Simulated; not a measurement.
# I(V) of Pb(100) / 4 layers LiCl / Pb(100), part 2 of 2

Wanted: I(V), the biased transmission and the potential profile of Pb(100) / 4 layers LiCl / Pb(100).

unnamed code; plane-wave DFT, PBE+D3(BJ), PAW files; relaxation of a short slab with its lowest layers held; PAW set soft_1 (the session's first sound run).

So far. Step 2 (Relaxing the junction's middle): The largest force component on a free atom ends at 0.023 eV/Å, under the tolerance of 0.03, after 12 steps.

## Step 3: Current against voltage

Bulk layers are now laid under and over the relaxed middle, so that the leads repeat exactly. The density is solved on a 6×6 mesh with one point along the slab's normal, since vacuum closes the cell; the transmission takes a finer 16×16 mesh, because tunnelling weighs small parts of the zone. The current is taken at 300 K, and the energy step of 0.036 eV resolves that Fermi function; the density is filled with the wider smearing of 0.1 eV, which the coarser mesh needs. The outer part of each lead acts as a reservoir.

This step: plane-wave DFT, PBE, PAW files; density and current solved under bias between two reservoirs (Landauer), middle relaxed in a short slab, bulk layers laid on; PAW set soft_1.

System of this step: Pb(100) / 4 layers LiCl / Pb(100). The cell holds 29 atoms: 21 Pb, 4 Cl and 4 Li. Cell: a = 3.501 Å, b = 3.501 Å, c = 76.043 Å, α = 90.0°, β = 90.0°, γ = 90.0°. It derives from LiCl and Pb. Regions: left lead, 11 atoms (11 Pb); barrier, 8 atoms (4 Cl and 4 Li); right lead, 10 atoms (10 Pb). Vacuum lies along c.

Input file input.yaml:

```yaml
crystal:
  lattice:
    - [3.5007442523, 0.0, 0.0]
    - [0.0, 3.5007442523, 0.0]
    - [0.0, 0.0, 76.0434122506]
  atoms:
    - { symbol: Pb, position: [0.0, 0.0, 0.0920526814] }
    - { symbol: Pb, position: [0.5, 0.5, 0.1246051396] }
    - { symbol: Pb, position: [0.0, 0.0, 0.1571575978] }
    - { symbol: Pb, position: [0.5, 0.5, 0.189710056] }
    - { symbol: Pb, position: [0.0, 0.0, 0.2222625143] }
    - { symbol: Pb, position: [0.5, 0.5, 0.2548149725] }
    - { symbol: Pb, position: [0.0, 0.0, 0.2873674307] }
    - { symbol: Pb, position: [0.5, 0.5, 0.3199198889] }
    - { symbol: Pb, position: [0.0, 0.0, 0.3524723471] }
    - { symbol: Pb, position: [0.5, 0.5, 0.3871715163] }
    - { symbol: Pb, position: [0.0, 0.0, 0.4189921854] }
    - { symbol: Cl, position: [0.0, 0.0, 0.4664912559] }
    - { symbol: Li, position: [0.5, 0.5, 0.4684672065] }
    - { symbol: Cl, position: [0.5, 0.5, 0.5008376602] }
    - { symbol: Li, position: [0.0, 0.0, 0.4999766257] }
    - { symbol: Cl, position: [0.0, 0.0, 0.5339968468] }
    - { symbol: Li, position: [0.5, 0.5, 0.5348888471] }
    - { symbol: Cl, position: [0.5, 0.5, 0.5683186287] }
    - { symbol: Li, position: [0.0, 0.0, 0.5663848526] }
    - { symbol: Pb, position: [0.5, 0.5, 0.6155658053] }
    - { symbol: Pb, position: [0.0, 0.0, 0.6475276529] }
    - { symbol: Pb, position: [0.5, 0.5, 0.6800801111] }
    - { symbol: Pb, position: [0.0, 0.0, 0.7126325693] }
    - { symbol: Pb, position: [0.5, 0.5, 0.7451850275] }
    - { symbol: Pb, position: [0.0, 0.0, 0.7777374857] }
    - { symbol: Pb, position: [0.5, 0.5, 0.810289944] }
    - { symbol: Pb, position: [0.0, 0.0, 0.8428424022] }
    - { symbol: Pb, position: [0.5, 0.5, 0.8753948604] }
    - { symbol: Pb, position: [0.0, 0.0, 0.9079473186] }
kpoints:
  mp_grid: { grid: [6, 6, 1] }
hamiltonian:
  xc: pbe
  pseudopotentials: { kind: paw, paw: { folder: soft_1 } }
scf:
  occupations: { method: fermi_dirac, width: 0.1 }
  max_iter: 80
output:
  current_voltage:
    leads: [[3, 5], [24, 26]]
    bias: [0.25, 0.5, 1.0]
    kmesh: [16, 16]
    de: 0.036
    electrode_ends: [10, 19]
  write_potential: true
  write_density: true
  volumetric_format: npy
  elf: true
```

On the command line:

```sh
> dft run input.yaml --threads 4 --pin off --max-ram 15360MiB --backend cpu --events-out ev --progress --plain --runs-dir out
```

Numbers of over 12 decimals in the logs are rounded to 6 here.

What it wrote:

```text
[...]
Crystal: 29 atoms, lattice volume = 931.928 Å³
Basis set: ecut = 420 eV, 18147 PW (Γ)
Bands: 201, of which v1, the nominal top of the filled ones, is band 167 counted from 1 (166 counted from 0)
Symmetry: 8 space group operations
[...]
k-points: 10 of 36
[...]
SCF iter  11: F=-255234.993226 eV  HF=-255234.993226 eV  |F-HF|=5.97e-9  |Δ(HF+E_count)|=   2.06e-8  Δρ=1.30e-6  dr2=3.18e-8  ethr=2.99e-11  ⟨swp⟩=11.4  Hψ=7013  notcnv=0
SCF 1 converged in 11 iterations: F = -255234.993226 eV  dr2 = 3.18e-8
[...]
bias +0 V, iteration  1: dr2 2.04e-2 eV, mean Fermi level 7.8480 eV
bias +0 V, iteration  2: dr2 7.88e-4 eV, mean Fermi level 7.8501 eV
bias +0 V, iteration  3: dr2 2.30e-4 eV, mean Fermi level 7.8498 eV
bias +0 V, iteration  4: dr2 1.04e-5 eV, mean Fermi level 7.8505 eV
bias +0 V, iteration  5: dr2 4.50e-6 eV, mean Fermi level 7.8503 eV
bias +0 V, iteration  6: dr2 3.69e-7 eV, mean Fermi level 7.8505 eV
bias +0 V, iteration  7: dr2 9.41e-8 eV, mean Fermi level 7.8504 eV
bias +0.25 V, iteration  1: dr2 6.87e1 eV, mean Fermi level 7.8369 eV
bias +0.25 V, iteration  2: dr2 1.04e1 eV, mean Fermi level 7.8438 eV
bias +0.25 V, iteration  3: dr2 3.93e-2 eV, mean Fermi level 7.8463 eV
bias +0.25 V, iteration  4: dr2 2.27e-4 eV, mean Fermi level 7.8468 eV
bias +0.25 V, iteration  5: dr2 2.30e-5 eV, mean Fermi level 7.8465 eV
bias +0.25 V, iteration  6: dr2 1.26e-5 eV, mean Fermi level 7.8465 eV
bias +0.25 V, iteration  7: dr2 3.14e-7 eV, mean Fermi level 7.8465 eV
bias +0.25 V, iteration  8: dr2 6.77e-8 eV, mean Fermi level 7.8465 eV
bias +0.5 V, iteration  1: dr2 5.54e-5 eV, mean Fermi level 7.8423 eV
bias +0.5 V, iteration  2: dr2 8.67e-6 eV, mean Fermi level 7.8423 eV
bias +0.5 V, iteration  3: dr2 1.58e-6 eV, mean Fermi level 7.8418 eV
bias +0.5 V, iteration  4: dr2 1.97e-7 eV, mean Fermi level 7.8418 eV
bias +0.5 V, iteration  5: dr2 7.85e-8 eV, mean Fermi level 7.8417 eV
bias +1 V, iteration  1: dr2 4.21e-4 eV, mean Fermi level 7.8324 eV
bias +1 V, iteration  2: dr2 1.75e-4 eV, mean Fermi level 7.8329 eV
bias +1 V, iteration  3: dr2 7.59e-5 eV, mean Fermi level 7.8317 eV
bias +1 V, iteration  4: dr2 1.88e-6 eV, mean Fermi level 7.8315 eV
bias +1 V, iteration  5: dr2 8.51e-7 eV, mean Fermi level 7.8313 eV
bias +1 V, iteration  6: dr2 7.08e-8 eV, mean Fermi level 7.8314 eV
transmission: 242 of 2385 steps passed
transmission: 477 of 2385 steps passed
[...]
transmission: 2385 of 2385 steps passed
[...]
SCF converged after 11 iterations
Free energy (F): -255234.993226 eV
[...]
Internal energy: -255234.471467 eV  (E = F + TS)
E sigma→0 (E₀):  -255234.732346 eV
Entropy (-TS):   -0.521759 eV (-17.992 meV/atom)
Fermi energy:    7.846864 eV
[...]
--- Band table (eV; the first three rows and the last of 10) ---
  k-point 0: bands = [... 163 lower, 10.0697, 10.0806, 10.0806, 10.2861, 10.3837, 10.3837, 10.4277, 10.4277, ... 30 higher]
  k-point 1: bands = [... 163 lower, 8.7107, 8.8167, 9.1445, 9.2007, 9.5379, 9.6514, 9.9870, 10.1826, ... 30 higher]
  k-point 2: bands = [... 163 lower, 7.0515, 7.1559, 7.4657, 7.6205, 7.9131, 8.0694, 8.5319, 8.5787, ... 30 higher]
  k-point 9: bands = [... 163 lower, 5.8718, 6.1536, 6.1536, 6.4705, 6.4705, 6.8289, 6.8289, 7.1503, ... 30 higher]
--- Current–voltage curve ---
  leads      : [3, 5] from 7.00 to 26.80 and [24, 26] from 49.24 to 69.04 Å, reservoirs outside 19.60 and 56.44
  electrodes : end at 31.86 and 46.81 Å
  density    : 260 bands, filled at a thermal energy of 1.000e-1 eV; current at 300 K
  bias (V)   current (A)   every other point   every other energy   edges, levels   drop (V)   electrons moved   misfit (meV)   iterations
        +0      0.0000e0            0.0000e0             0.0000e0        0.0000e0     +0.000            0.00e0           48.9   7
     +0.25    1.8298e-10          1.7993e-10           1.8310e-10      1.4017e-13     +0.248           2.11e-3           51.4   8
      +0.5    3.6140e-10          3.6347e-10           3.6125e-10      6.1404e-14     +0.497           4.23e-3           53.9   5
        +1    7.4275e-10          6.9542e-10           7.4268e-10      8.0116e-13     +0.994           8.43e-3           58.1   6
  At 0 V the conductance is 7.3329e-10 S, 5.9835e9 S/m².
```

Run time: 34 min. Hardware: 4 threads of Arm Neoverse V1, shared host; peak memory 5.8 GiB.

Reading the cycles: dr2 is the Hartree energy of the density residual (eV), the measure of convergence; HF is the Harris–Foulkes estimate of the energy, which meets the free energy F at convergence.

This step gave:

- free energy: -255234.9932 eV
- energy at zero smearing: -255234.7323 eV
- Fermi energy: 7.847 eV
- conductance at 0 V: 5.98e9 S/m²
- conductance at 0 V per cell: 9.46e-6 G₀
- current at 0.25 V: 1.83e-10 A
- voltage drop at 0.25 V: 0.2483 V
- current at 0.5 V: 3.61e-10 A
- voltage drop at 0.5 V: 0.4967 V
- current at 1 V: 7.43e-10 A
- voltage drop at 1 V: 0.9940 V
- cell area: 12.26 Å²
- I/V at the lowest positive bias, per cell: 9.45e-6 G₀

Cell area 12.255 Å². The current through one cell, I by bias:

| bias (V) | current through one cell, I (nA) |
| --- | --- |
| 0.000 | 0 |
| 0.250 | 0.183 |
| 0.500 | 0.361 |
| 1.000 | 0.743 |

Curves for up to five of the biases; the window between the two Fermi levels is ±V/2. Table of transmission per spin, zone mean by energy, zero at the mean Fermi level; read off at these points:

| energy (eV) | 0 V | 0.25 V | 0.5 V | 1 V |
| --- | --- | --- | --- | --- |
| -0.792 | - | - | - | 1.0e-5 |
| -0.720 | - | - | - | 1.0e-5 |
| -0.648 | - | - | - | 9.4e-6 |
| -0.612 | - | - | - | 1.0e-5 |
| -0.540 | - | - | 1.0e-5 | 1.0e-5 |
| -0.468 | - | - | 9.7e-6 | 1.0e-5 |
| -0.396 | - | 8.8e-6 | 8.7e-6 | 1.0e-5 |
| -0.360 | - | 8.4e-6 | 9.0e-6 | 9.9e-6 |
| -0.288 | 8.5e-6 | 8.6e-6 | 9.0e-6 | 9.7e-6 |
| -0.216 | 8.8e-6 | 8.8e-6 | 8.6e-6 | 1.0e-5 |
| -0.144 | 9.6e-6 | 9.0e-6 | 8.5e-6 | 9.4e-6 |
| -0.108 | 8.8e-6 | 9.0e-6 | 8.8e-6 | 9.2e-6 |
| -0.036 | 9.4e-6 | 9.0e-6 | 8.9e-6 | 8.8e-6 |
| 0.000 | 9.5e-6 | 9.4e-6 | 9.7e-6 | 8.5e-6 |
| 0.036 | 9.6e-6 | 9.5e-6 | 9.7e-6 | 8.3e-6 |
| 0.108 | 9.8e-6 | 9.2e-6 | 9.1e-6 | 8.3e-6 |
| 0.144 | 9.9e-6 | 1.0e-5 | 1.0e-5 | 8.4e-6 |
| 0.216 | 1.0e-5 | 1.1e-5 | 1.0e-5 | 9.2e-6 |
| 0.288 | 1.4e-5 | 1.1e-5 | 1.0e-5 | 9.4e-6 |
| 0.360 | - | 1.1e-5 | 1.1e-5 | 1.0e-5 |
| 0.396 | - | 1.1e-5 | 1.3e-5 | 1.1e-5 |
| 0.468 | - | - | 1.1e-5 | 1.1e-5 |
| 0.540 | - | - | 1.1e-5 | 1.1e-5 |
| 0.612 | - | - | - | 1.2e-5 |
| 0.648 | - | - | - | 1.2e-5 |
| 0.720 | - | - | - | 1.2e-5 |
| 0.792 | - | - | - | 1.3e-5 |

The open channels of the leads at 0 V, zone mean by energy, zero at the Fermi level:

| energy (eV) | channels left | channels right |
| --- | --- | --- |
| -0.288 | 1.50 | 1.50 |
| -0.252 | 1.48 | 1.53 |
| -0.216 | 1.53 | 1.53 |
| -0.180 | 1.53 | 1.53 |
| -0.144 | 1.46 | 1.53 |
| -0.108 | 1.53 | 1.46 |
| -0.072 | 1.53 | 1.53 |
| -0.036 | 1.53 | 1.53 |
| 0.000 | 1.56 | 1.56 |
| 0.036 | 1.56 | 1.53 |
| 0.072 | 1.53 | 1.53 |
| 0.108 | 1.53 | 1.53 |
| 0.144 | 1.53 | 1.59 |
| 0.180 | 1.65 | 1.65 |
| 0.216 | 1.64 | 1.64 |
| 0.252 | 1.64 | 1.57 |
| 0.288 | 1.61 | 1.61 |

Hartree potential energy less that at 0 V, planar mean against z:

| z (Å) | 0.25 V (eV) | 0.5 V (eV) | 1 V (eV) |
| --- | --- | --- | --- |
| 0.0 | -0.00773 | -0.00917 | -0.00797 |
| 2.5 | 0.0527 | 0.109 | 0.226 |
| 5.0 | 0.109 | 0.220 | 0.441 |
| 7.5 | 0.122 | 0.242 | 0.483 |
| 10.0 | 0.121 | 0.240 | 0.479 |
| 12.5 | 0.121 | 0.242 | 0.482 |
| 15.0 | 0.121 | 0.241 | 0.481 |
| 17.5 | 0.121 | 0.241 | 0.480 |
| 20.0 | 0.121 | 0.241 | 0.481 |
| 22.5 | 0.121 | 0.241 | 0.481 |
| 25.0 | 0.121 | 0.242 | 0.482 |
| 27.5 | 0.121 | 0.241 | 0.480 |
| 30.0 | 0.121 | 0.240 | 0.479 |
| 32.5 | 0.122 | 0.243 | 0.484 |
| 35.0 | 0.0685 | 0.137 | 0.272 |
| 37.5 | 0.0258 | 0.0517 | 0.102 |
| 40.0 | -0.0200 | -0.0396 | -0.0803 |
| 42.5 | -0.0643 | -0.129 | -0.259 |
| 45.0 | -0.110 | -0.221 | -0.442 |
| 47.5 | -0.130 | -0.261 | -0.524 |
| 50.0 | -0.128 | -0.258 | -0.517 |
| 52.5 | -0.129 | -0.260 | -0.521 |
| 55.0 | -0.128 | -0.258 | -0.517 |
| 57.5 | -0.126 | -0.252 | -0.506 |
| 60.0 | -0.127 | -0.254 | -0.509 |
| 62.5 | -0.130 | -0.260 | -0.522 |
| 65.0 | -0.129 | -0.260 | -0.522 |
| 67.5 | -0.127 | -0.257 | -0.521 |
| 70.0 | -0.129 | -0.258 | -0.514 |
| 72.5 | -0.0925 | -0.179 | -0.342 |
| 75.0 | -0.0331 | -0.0593 | -0.107 |

ELF in the ca plane at fractional y = 0.000, with atoms of Pb and Cl and Li within 0.2 Å of it. It is the smooth field of the valence electrons, not physical close to the nuclei.

Values in units of 1e-1, 5 rows by 16 columns, each cell a mean:
```
1.8 3.2 4.7 7.4 8.0 2.1 3.8 0.1 0.6 1.2 1.8 3.6 2.1 3.7 1.3 1.7
0.3 0.3 1.5 6.1 4.7 0.4 0.4 0.2 0.8 2.0 2.2 2.9 3.6 2.6 1.8 2.0
0.3 0.5 0.3 1.4 0.9 0.3 0.5 0.2 0.9 2.2 2.4 2.4 2.3 1.9 2.0 2.2
0.4 0.3 2.4 7.6 6.3 0.6 0.3 0.2 0.7 1.8 2.0 3.2 3.9 3.0 1.6 1.9
2.6 5.0 5.2 6.4 8.0 2.8 5.9 0.1 0.5 1.1 1.7 3.5 1.1 3.8 1.3 1.7
```
Columns run along c (16.0 Å, from fractional 0.49 to 0.70 of the cell), rows up along a (3.5 Å). Atoms in or near the plane, at fractional coordinates: Li at (0.50, 0.00), Cl at (0.53, 0.00), Li at (0.57, 0.00), Pb at (0.65, 0.00).

Valence density in the ca plane at fractional y = 0.000, with atoms of Pb and Cl and Li within 0.2 Å of it. It is the smooth field of the valence electrons, not physical close to the nuclei.

Values in e/Å³, 5 rows by 16 columns, each cell a mean:
```
0.5 0.1 0.1 1.0 4.0 0.6 0.1 1.1 1.2 0.2 1.6 0.1 0.9 1.3 0.2 1.6
0.1 0.1 0.1 0.2 0.5 0.1 0.0 0.3 0.3 0.1 0.1 0.0 0.2 0.3 0.1 0.1
0.1 0.1 0.1 0.1 0.1 0.1 0.0 0.1 0.1 0.0 0.1 0.0 0.1 0.1 0.0 0.1
0.2 0.1 0.1 0.3 1.0 0.2 0.1 0.5 0.5 0.1 0.1 0.1 0.4 0.6 0.1 0.1
0.6 0.1 0.1 1.3 5.3 0.8 0.1 1.2 1.2 0.2 3.2 0.2 1.1 1.3 0.3 3.1
```
Columns run along c (16.0 Å, from fractional 0.36 to 0.57 of the cell), rows up along a (3.5 Å). Atoms in or near the plane, at fractional coordinates: Pb at (0.42, 0.00), Cl at (0.47, 0.00), Li at (0.50, 0.00), Cl at (0.53, 0.00), Li at (0.57, 0.00).

Electrostatic potential energy in the ca plane at fractional y = 0.000, with atoms of Pb and Cl and Li within 0.2 Å of it. With pseudopotentials it is smooth inside the atoms' cores, unlike the true potential.

Values in eV, 5 rows by 16 columns, each cell a mean:
```
 -2  10  10 -10 -31  -4  10 -14 -18   7 -13   4  -9 -23   6 -12
  8  10  10   6  -3   8  11   8   7  10   7   9   8   6  10   8
 10   9   9   9   8  10  11  10  10  10  10  10  10  10  10  10
  6  10  10   2 -13   5  11   4   2   9   5   8   5   0   9   5
 -5  10  10 -14 -31  -7  10 -20 -23   6 -21   2 -14 -29   5 -20
```
Columns run along c (16.0 Å, from fractional 0.36 to 0.57 of the cell; values clipped at the 3rd and 97th percentile), rows up along a (3.5 Å). Atoms in or near the plane, at fractional coordinates: Pb at (0.42, 0.00), Cl at (0.47, 0.00), Li at (0.50, 0.00), Cl at (0.53, 0.00), Li at (0.57, 0.00).

The biased cycles converged, and the potential of a lead differs from one period to the next by at most 58 meV, more than the few hundredths of an eV wanted.

By hand: at 1 V the transmission averages 9.5e-6 per spin between −V/2 and V/2, so I ≈ G0 T V = 7.748×10⁻⁵ S × 9.5e-6 × 1 V = 7.4e-10 A, against 7.4e-10 A from the program's sum.

## Step 4: Differences of the sweep

This step: plane-wave DFT, PBE, PAW files; density and current solved under bias between two reservoirs (Landauer), differences of the sweep; PAW set soft_1.

The dI/dV by differences by bias:

| bias (V) | dI/dV by differences (G0 a cell) |
| --- | --- |
| 0.125 | 9.4e-6 |
| 0.375 | 9.2e-6 |
| 0.750 | 9.8e-6 |

## Step 5: Outcome

```
conductance at 0 V        : 6.0e9 S/m²
current density at 0.25 V : 1.49e9 A/m²
current density at 0.5 V  : 2.95e9 A/m²
current density at 1 V    : 6.06e9 A/m²
voltage drop at 1 V       : 0.994 V
```

In words: The junction passes 6.1e9 A/m² at 1 V and has a conductance of 6.0e9 S/m² at 0 V. With 9.5e-6 G0 per surface cell the junction is in the tunnelling regime. 99.4 % of the bias falls between the cuts in the two leads at 1 V, the rest at the reservoirs. I/V changes by a factor of 1.0 from 0.25 to 1 V: the curve is close to ohmic. The leads' potential fails to repeat by up to 58 meV, more than the few hundredths of an eV wanted. On every other k-point the current differs by up to 6.4 % (at 1 V), a sign, though no proof, that the mesh serves. A semilocal functional makes the barrier's gap too small, which is expected to leave the current too high. Spin-orbit coupling is left out, which matters for Pb. The LiCl is strained by -3.5 % in plane.

[Logs are printed without paths, hosts, clocks, repeated set-up lines and the standing remarks that a program may print on its own settings, such as how far it seeks lower states.]

[Hosts, paths, dates, database ids (printed as entryN), source tags and the programs' standing remarks are cut or masked in the printed files.]
